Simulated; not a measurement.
# Random alloy of the polar orthorhombic (Pca2_1) HfO2-TiO2 line, x = 0.5 (96 atoms): geometry optimisation, part 2 of 4

Aim: bring random alloy of the polar orthorhombic (Pca2_1) HfO2-TiO2 line, x = 0.5 (96 atoms) to a nearby minimum of the energy and see what moves.

Kohn-Sham DFT, PBE, PAW (set soft_2), plane waves.

The cell: 16 Ti, 16 Hf and 64 O. The host structure and its lattice constant were typed by rule, without a check against the phase diagram. Spin–orbit coupling is left out.

So far. Step 2 (Single point at the start): Neighbours are counted within 2.82 Å (O-Hf), 2.64 Å (O-Ti).

**3. Cell and atoms relaxed**

Cell and atoms are freed together, to release stress as well as forces.

input.yaml

```yaml
crystal:
  lattice:
    - [10.2765, 0.0, 0.0]
    - [0.0, 9.8475, 0.0]
    - [0.0, 0.0, 9.906]
  atoms:
    [... the 96 atom lines of step 2 ...]
kpoints:
  mp_grid: { grid: [2, 2, 2] }
hamiltonian:
  xc: pbe
scf:
  occupations: { method: fermi_dirac, width: 0.025 }
output:
  forces: true
relax:
  f_tol: 0.04
  max_steps: 150
  cell: {}
```

Started as:

```bash
$ dft run input.yaml --threads 9 --pin off --max-ram 76800MiB --backend cuda --events-out ev --progress --plain --runs-dir out
```

Numbers of over 12 decimals in the logs are rounded to 6 here.

The program printed:

```text
[...]
GPU FFT provider: cuFFT
GPU libraries: cuBLAS 13.8.2, cuFFT 12.4.0, cuSOLVER 12.3.4
Crystal: 96 atoms, lattice volume = 1002.466 Å³
Basis set: ecut = 420 eV, 19575 PW (Γ), exchange–correlation on 144×144×144 points (8 copies of the dense FFT grid, shifted against one another)
Bands: 596, of which v1, the nominal top of the filled ones, is band 496 counted from 1 (495 counted from 0)
Symmetry: 1 space group operations
[...]
k-points: 8
[...]
GPU buffer pool allocated for 373248 grid points (all kernels)
[...]
SCF iter   1: F=—  HF=-327992.307434 eV  |F-HF|=—  |Δ(HF+E_count)|=         —  Δρ=6.00e-3  dr2=4.01e-1  ethr=1.77e-3  ⟨swp⟩=5.0  Hψ=14518  notcnv=0  defer=340
[...]
SCF iter  11: F=-327992.268828 eV  HF=-327992.268828 eV  |F-HF|=1.05e-8  |Δ(HF+E_count)|=   1.40e-8  Δρ=2.45e-6  dr2=6.38e-8  ethr=1.01e-11  ⟨swp⟩=2.0  Hψ=16553  notcnv=0
SCF 1 converged in 11 iterations: F = -327992.268828 eV  dr2 = 6.38e-8
[...]
relax step   1: F+E_penalty+E_count = -327992.26882769 eV  Δ(F+E_penalty+E_count) = +0.000e0 eV  max|allowed force component| = 2.515e0 eV/Å  Δτ_max = 0.0000 Å  P = +4.292 GPa  Ω = 1002.466 Å³  (11 SCF iters, dr2 threshold 1.00e-7 eV, accepted)
[... from here on, the SCF cycles and remarks between the steps are left out ...]
relax step   2: F+E_penalty+E_count = -327996.52670314 eV  Δ(F+E_penalty+E_count) = -4.258e0 eV  max|allowed force component| = 8.571e-1 eV/Å  Δτ_max = 0.1555 Å  P = -2.305 GPa  Ω = 1018.621 Å³  energy of the carried Pulay correction = -8.172e-2 eV  (9 SCF iters, dr2 threshold 9.60e-6 eV, accepted)
relax step   3: F+E_penalty+E_count = -327997.93212738 eV  Δ(F+E_penalty+E_count) = -1.405e0 eV  max|allowed force component| = 5.253e-1 eV/Å  Δτ_max = 0.2000 Å  P = +1.458 GPa  Ω = 1009.527 Å³  energy of the carried Pulay correction = -3.588e-2 eV  (9 SCF iters, dr2 threshold 9.60e-6 eV, accepted)
relax step   4: F+E_penalty+E_count = -327998.55600339 eV  Δ(F+E_penalty+E_count) = -6.239e-1 eV  max|allowed force component| = 3.115e-1 eV/Å  Δτ_max = 0.2000 Å  P = +0.784 GPa  Ω = 1021.956 Å³  energy of the carried Pulay correction = -9.843e-2 eV  (9 SCF iters, dr2 threshold 9.60e-6 eV, accepted)
relax step   5: F+E_penalty+E_count = -327998.82251761 eV  Δ(F+E_penalty+E_count) = -2.665e-1 eV  max|allowed force component| = 3.365e-1 eV/Å  Δτ_max = 0.1930 Å  P = -0.171 GPa  Ω = 1035.083 Å³  energy of the carried Pulay correction = -1.637e-1 eV  (9 SCF iters, dr2 threshold 6.06e-6 eV, accepted)
relax step   6: F+E_penalty+E_count = -327999.32840689 eV  Δ(F+E_penalty+E_count) = -5.059e-1 eV  max|allowed force component| = 3.694e-1 eV/Å  Δτ_max = 0.2000 Å  P = -0.342 GPa  Ω = 1048.881 Å³  energy of the carried Pulay correction = -2.313e-1 eV  (9 SCF iters, dr2 threshold 7.08e-6 eV, accepted)
relax step   7: F+E_penalty+E_count = -327999.77021869 eV  Δ(F+E_penalty+E_count) = -4.418e-1 eV  max|allowed force component| = 3.598e-1 eV/Å  Δτ_max = 0.1951 Å  P = +0.176 GPa  Ω = 1057.461 Å³  energy of the carried Pulay correction = -2.730e-1 eV  (9 SCF iters, dr2 threshold 8.53e-6 eV, accepted)
relax step   8: F+E_penalty+E_count = -328000.44142596 eV  Δ(F+E_penalty+E_count) = -6.712e-1 eV  max|allowed force component| = 2.567e-1 eV/Å  Δτ_max = 0.2000 Å  P = +0.141 GPa  Ω = 1070.273 Å³  energy of the carried Pulay correction = -3.345e-1 eV  (9 SCF iters, dr2 threshold 8.09e-6 eV, accepted)
relax step   9: F+E_penalty+E_count = -328000.99183175 eV  Δ(F+E_penalty+E_count) = -5.504e-1 eV  max|allowed force component| = 2.461e-1 eV/Å  Δτ_max = 0.2000 Å  P = -0.102 GPa  Ω = 1081.748 Å³  energy of the carried Pulay correction = -3.889e-1 eV  (9 SCF iters, dr2 threshold 4.12e-6 eV, accepted)
relax step  10: F+E_penalty+E_count = -328001.29430336 eV  Δ(F+E_penalty+E_count) = -3.025e-1 eV  max|allowed force component| = 2.547e-1 eV/Å  Δτ_max = 0.1950 Å  P = +0.028 GPa  Ω = 1087.871 Å³  energy of the carried Pulay correction = -4.177e-1 eV  (9 SCF iters, dr2 threshold 3.79e-6 eV, accepted)
relax step  11: F+E_penalty+E_count = -328001.53914471 eV  Δ(F+E_penalty+E_count) = -2.448e-1 eV  max|allowed force component| = 2.018e-1 eV/Å  Δτ_max = 0.2000 Å  P = +0.009 GPa  Ω = 1092.198 Å³  energy of the carried Pulay correction = -4.380e-1 eV  (9 SCF iters, dr2 threshold 4.05e-6 eV, accepted)
relax step  12: F+E_penalty+E_count = -328001.61794661 eV  Δ(F+E_penalty+E_count) = -7.880e-2 eV  max|allowed force component| = 1.397e-1 eV/Å  Δτ_max = 0.1821 Å  P = +0.012 GPa  Ω = 1094.535 Å³  energy of the carried Pulay correction = -4.489e-1 eV  (9 SCF iters, dr2 threshold 2.54e-6 eV, accepted)
relax step  13: F+E_penalty+E_count = -328001.62849632 eV  Δ(F+E_penalty+E_count) = -1.055e-2 eV  max|allowed force component| = 4.911e-2 eV/Å  Δτ_max = 0.0251 Å  P = +0.027 GPa  Ω = 1094.661 Å³  energy of the carried Pulay correction = -4.495e-1 eV  (8 SCF iters, dr2 threshold 1.22e-6 eV, accepted)
relax step  14: F+E_penalty+E_count = -328001.62877721 eV  Δ(F+E_penalty+E_count) = -2.809e-4 eV  max|allowed force component| = 2.170e-2 eV/Å  Δτ_max = 0.0068 Å  P = +0.010 GPa  Ω = 1094.872 Å³  energy of the carried Pulay correction = -4.505e-1 eV  (8 SCF iters, dr2 threshold 1.51e-7 eV, accepted)
relax step  15: F+E_penalty+E_count = -328002.81981342 eV  Δ(F+E_penalty+E_count) = -1.191e0 eV  max|allowed force component| = 2.267e-2 eV/Å  Δτ_max = 0.0000 Å  P = +1.515 GPa  Ω = 1094.872 Å³  stress off target by 2.97e0 GPa  SCF on the basis re-selected at this cell (its energy is not comparable with the rows above)  (11 SCF iters)
relax step  16: F+E_penalty+E_count = -328002.92420465 eV  Δ(F+E_penalty+E_count) = -1.044e-1 eV  max|allowed force component| = 5.828e-2 eV/Å  Δτ_max = 0.0398 Å  P = +0.555 GPa  Ω = 1103.455 Å³  energy of the carried Pulay correction = -3.949e-2 eV  (8 SCF iters, dr2 threshold 9.60e-6 eV, accepted)
relax step  17: F+E_penalty+E_count = -328002.91300283 eV  Δ(F+E_penalty+E_count) = +1.120e-2 eV  max|allowed force component| = 5.931e-2 eV/Å  Δτ_max = 0.0240 Å  P = -0.206 GPa  Ω = 1107.828 Å³  energy of the carried Pulay correction = -6.086e-2 eV  (8 SCF iters, dr2 threshold 1.39e-6 eV, accepted)
relax step  18: F+E_penalty+E_count = -328002.92055647 eV  Δ(F+E_penalty+E_count) = -7.554e-3 eV  max|allowed force component| = 1.461e-2 eV/Å  Δτ_max = 0.0085 Å  P = +0.002 GPa  Ω = 1106.813 Å³  energy of the carried Pulay correction = -5.584e-2 eV  (8 SCF iters, dr2 threshold 2.20e-7 eV, accepted)
relax step  19: F+E_penalty+E_count = -328002.98521233 eV  Δ(F+E_penalty+E_count) = -6.466e-2 eV  max|allowed force component| = 1.470e-2 eV/Å  Δτ_max = 0.0000 Å  P = +0.030 GPa  Ω = 1106.813 Å³  stress off target by 1.56e-1 GPa  SCF on the basis re-selected at this cell (its energy is not comparable with the rows above)  (8 SCF iters)
relax step  20: F+E_penalty+E_count = -328002.98409438 eV  Δ(F+E_penalty+E_count) = +1.118e-3 eV  max|allowed force component| = 6.117e-3 eV/Å  Δτ_max = 0.0041 Å  P = -0.006 GPa  Ω = 1107.308 Å³  energy of the carried Pulay correction = -2.215e-3 eV  (8 SCF iters, dr2 threshold 6.07e-8 eV, accepted)
relax step  21: F+E_penalty+E_count = -328002.98581698 eV  Δ(F+E_penalty+E_count) = -1.723e-3 eV  max|allowed force component| = 6.111e-3 eV/Å  Δτ_max = 0.0000 Å  P = -0.006 GPa  Ω = 1107.308 Å³  stress off target by 1.76e-2 GPa  SCF on the basis re-selected at this cell (its energy is not comparable with the rows above)  (5 SCF iters)
[...]
SCF converged after 5 iterations
Free energy (F): -328002.985817 eV
[...]
Internal energy: -328002.985817 eV  (E = F + TS)
E sigma→0 (E₀):  -328002.985817 eV
Fermi energy:    11.977248 eV
[...]
--- Forces (eV/Å), atoms counted from 1 ---
  atom   1  Ti     0.00338196    -0.00268375     0.00104619
  atom   2  Hf    -0.00430958     0.00086868     0.00267271
  atom   3  Hf    -0.00084619    -0.00124959    -0.00039930
  atom   4  Hf     0.00224515    -0.00293925    -0.00232062
  atom   5  O     -0.00086602     0.00246104     0.00032625
  atom   6  O      0.00324220    -0.00225348    -0.00014644
  atom   7  O      0.00019310     0.00015702     0.00175952
  atom   8  O      0.00156862     0.00096187    -0.00003936
  atom   9  O     -0.00023567     0.00030205     0.00076357
  atom  10  O     -0.00007246     0.00288257    -0.00267511
  atom  11  O     -0.00306931     0.00143658     0.00102212
  atom  12  O     -0.00289888     0.00211391    -0.00123628
  atom  13  Ti     0.00047383     0.00113369     0.00207940
  atom  14  Hf    -0.00046603    -0.00272395     0.00087425
[...]
atom  95  O      0.00093481     0.00271159    -0.00069821
  atom  96  O      0.00058447    -0.00221052    -0.00139282
  max |Σ_I F_I| component: 6.78e-6 eV/Å
--- Stress (GPa, compression-positive) ---
        0.013668      -0.004691      -0.002501
       -0.004691      -0.016753      -0.000243
       -0.002501      -0.000243      -0.013723
  P = ⅓ Tr σ = -0.0056 GPa (-0.056 kbar)
--- Band table (eV; the first three rows and the last of 8) ---
[...]
--- Relaxed structure (18 steps of the walk, 18 accepted, 3 SCFs on fresh bases) ---
  F+E_penalty+E_count = -328002.98581698 eV   max|allowed force component| = 6.111e-3 eV/Å   (the final SCF, on the basis selected at the relaxed cell)
  cell:  # Å, volume = 1107.3082 Å³
    - [11.409482, -0.045730, -0.00221001]
    - [-0.043821, 9.542029, 0.00250119]
    - [-0.00213033, 0.00251605, 10.171146]
  atoms:
    - { symbol: Ti, position: [0.028289, 0.129741, 0.150670] }
    - { symbol: Hf, position: [0.468897, 0.386158, 0.402629] }
    - { symbol: Hf, position: [0.284214, 0.377886, 0.152320] }
    - { symbol: Hf, position: [0.213424, 0.117644, 0.393664] }
[...]
- { symbol: O, position: [0.932142, 0.765726, 0.735984] }
```

It took 73 s on 1 × NVIDIA H100 80GB HBM3 with 9 threads of AMD EPYC 7R13 (Zen 3), shared host; peak memory 1.6 GiB.

That memory is the host's; the program planned up to 31.2 GiB on the GPU.

The program notes that the band table was not solved further than the SCF left it.

Relaxation path:

```csv
step,energy less that of the first step (eV),largest force component (eV/Å),pressure (GPa),volume (Å³)
1,0.0000,2.5152,4.29,1002.47
2,-4.2579,0.8571,-2.31,1018.62
3,-5.6633,0.5253,1.46,1009.53
4,-6.2872,0.3115,0.78,1021.96
5,-6.5537,0.3365,-0.17,1035.08
6,-7.0596,0.3694,-0.34,1048.88
7,-7.5014,0.3598,0.18,1057.46
8,-8.1726,0.2567,0.14,1070.27
9,-8.7230,0.2461,-0.10,1081.75
10,-9.0255,0.2547,0.03,1087.87
11,-9.2703,0.2018,0.01,1092.20
12,-9.3491,0.1397,0.01,1094.53
13,-9.3597,0.0491,0.03,1094.66
14,-9.3599,0.0217,0.01,1094.87
15*,-10.5510,0.0227,1.51,1094.87
16,-10.6554,0.0583,0.55,1103.45
17,-10.6442,0.0593,-0.21,1107.83
18,-10.6517,0.0146,0.00,1106.81
19*,-10.7164,0.0147,0.03,1106.81
20,-10.7153,0.0061,-0.01,1107.31
21*,-10.7170,0.0061,-0.01,1107.31
```

Relaxation steps marked * repeat the geometry before them on a plane-wave basis chosen anew for their cell, so energy and pressure can jump there.

```csv
cell as run,before,after,change
a (Å),10.277,11.410,+11.0 %
b (Å),9.848,9.542,-3.1 %
c (Å),9.906,10.171,+2.7 %
α (°),90.00,89.97,-0.0 %
β (°),90.00,90.02,+0.0 %
γ (°),90.00,90.49,+0.5 %
volume (Å³/atom),10.44,11.53,+10.5 %
```

The atoms that moved most (Å, as changes of fractional coordinates times the final cell):

```csv
atom,dx,dy,dz,length
O23,-0.621,-0.302,-0.248,0.734
O35,-0.632,-0.230,-0.243,0.716
O57,-0.546,0.415,-0.183,0.710
O70,0.573,-0.199,-0.356,0.704
O84,0.549,0.401,-0.151,0.697
O36,0.576,0.181,-0.329,0.688
O47,-0.568,-0.201,-0.322,0.683
O58,0.578,-0.259,-0.239,0.677
```

The relaxation changed the energy by -112 meV/atom, and atoms moved by 0.43 Å r.m.s., 0.73 Å at most.

**4. Structure statistics after relaxation**

Bonds before and after, by the cutoffs listed below:

```csv
pair,bonds before,bonds after,mean before (Å),mean after (Å),spread before (Å),spread after (Å)
O-Hf,112,96,2.102,2.099,0.078,0.075
O-Ti,112,96,2.105,2.013,0.084,0.132
```

Density 6.97 g/cm³, 11.53 Å³ an atom.

Pair distribution functions g(r), in bins of 0.2 Å:

```csv
r (Å),total,O-O,O-Hf,O-Ti,Hf-Hf,Hf-Ti,Ti-Ti
1.80,0.55,0.00,0.00,2.48,0.00,0.00,0.00
2.00,2.60,0.00,5.86,5.82,0.00,0.00,0.00
2.20,1.17,0.00,3.56,1.71,0.00,0.00,0.00
2.40,0.12,0.11,0.00,0.32,0.00,0.00,0.00
2.60,0.25,0.56,0.00,0.00,0.00,0.00,0.00
2.80,2.10,4.74,0.00,0.00,0.00,0.00,0.00
3.00,1.73,3.87,0.05,0.00,0.00,0.00,0.00
3.20,0.80,0.49,0.91,0.86,1.60,1.79,1.70
3.40,0.39,0.06,0.53,0.46,1.25,0.76,2.65
3.60,1.06,0.00,1.00,1.12,5.22,5.81,4.33
3.80,1.00,0.13,1.46,1.56,2.89,2.20,2.70
4.00,0.91,0.99,1.12,1.00,0.00,0.00,0.00
4.20,1.16,1.21,1.32,1.47,0.00,0.00,0.00
4.40,0.68,0.13,1.19,1.09,0.87,1.33,0.70
4.60,0.86,0.20,1.42,1.73,0.49,0.73,0.81
4.80,1.17,1.29,1.25,1.01,0.45,1.20,0.43
5.00,1.74,2.70,1.02,1.10,0.96,0.34,0.81
5.20,0.79,1.40,0.29,0.20,0.78,0.19,0.79
5.40,0.69,0.94,0.54,0.67,0.00,0.00,0.00
5.60,1.09,1.28,1.08,0.94,0.54,0.92,0.22
5.80,1.41,1.31,1.43,1.36,1.54,2.00,1.96
6.00,0.60,0.29,0.75,0.72,1.43,1.38,1.05
6.20,0.83,0.15,1.24,1.43,1.06,1.59,2.04
6.40,1.11,1.02,1.07,0.98,2.37,1.61,1.77
6.60,0.67,0.92,0.30,0.45,0.79,0.92,0.72
6.80,0.71,0.56,1.02,0.93,0.15,0.22,0.22
7.00,1.34,1.50,1.36,1.23,0.64,1.20,0.63
7.20,0.96,0.75,1.35,1.39,0.33,0.10,0.13
```

Bonds by pair of elements; cutoffs follow the first minimum of g(r), held within bounds set by covalent radii, and pairs that aren't listed don't count as bonded:

```csv
pair A-B,cutoff (Å),bonds,mean length (Å),spread (Å),shortest (Å),B about A,A about B
O-Hf,2.82,96,2.10,0.075,1.99,1.5,6
O-Ti,2.68,96,2.01,0.132,1.83,1.5,6
```

How many atoms have how many bonded neighbours:

```csv
element,mean,3,6
Hf,6,0,16
O,3,64,0
Ti,6,0,16
```

Bond angles, per cent of each kind in bins of 5°:

```csv
angle (°),O-Ti-O,O-Hf-O,Hf-O-Ti,Ti-O-Ti,Hf-O-Hf
70–75,1.2,0.4,0.0,0.0,0.0
75–80,13.3,15.0,0.0,0.0,0.0
80–85,13.8,11.3,0.0,0.0,0.0
85–90,15.8,18.3,0.0,0.0,0.0
90–95,8.3,8.3,0.0,0.0,0.0
95–100,20.4,18.8,7.6,2.0,14.0
100–105,1.7,3.8,21.7,26.0,20.0
105–110,4.6,3.3,1.1,8.0,2.0
110–115,0.8,0.8,0.0,0.0,0.0
115–120,0.0,0.0,1.1,0.0,0.0
120–125,0.0,0.0,8.7,4.0,18.0
125–130,0.0,0.0,42.4,36.0,40.0
130–135,0.0,0.0,17.4,24.0,6.0
135–140,0.0,0.0,0.0,0.0,0.0
140–145,0.0,0.0,0.0,0.0,0.0
145–150,0.0,0.0,0.0,0.0,0.0
150–155,0.0,0.0,0.0,0.0,0.0
155–160,5.0,5.4,0.0,0.0,0.0
160–165,6.2,7.1,0.0,0.0,0.0
165–170,7.9,7.1,0.0,0.0,0.0
170–175,0.8,0.4,0.0,0.0,0.0
```

Bond angles (no mean is given where the spread exceeds 20°):

```csv
angle,count,mean (°),spread (°)
O-Ti-O,240,-,-
O-Hf-O,240,-,-
Hf-O-Ti,92,120,12.5
Ti-O-Ti,50,120,12.7
Hf-O-Hf,50,117,12.3
```

Rings of the network by King's shortest-path rule, up to 12 atoms, one path for each pair of neighbours; H, halogens, alkali and alkaline-earth atoms are left out, and the last column divides by all other atoms, bonded or not:

```csv
ring size (atoms),rings,per network atom
4,32,0.333
6,128,1.33
8,122,1.27
```

First main peaks of g(r), for some of the pairs, lie near 2.88 Å (O-O), 2.09 Å (O-Hf) and 1.94 Å (O-Ti). By these cutoffs all Hf atoms have 6, all O atoms have 3 and all Ti atoms have 6 bonded neighbours. Rings of 6 atoms are the most common (45 % of those counted); sizes run from 4 to 8.

(Part 2 of 4 ends here.)

[Logs are printed without paths, hosts, clocks, repeated set-up lines and the standing remarks that a program may print on its own settings, such as how far it seeks lower states.]

[Hosts, paths, dates, database ids (printed as entryN), source tags and the programs' standing remarks are cut or masked in the printed files.]
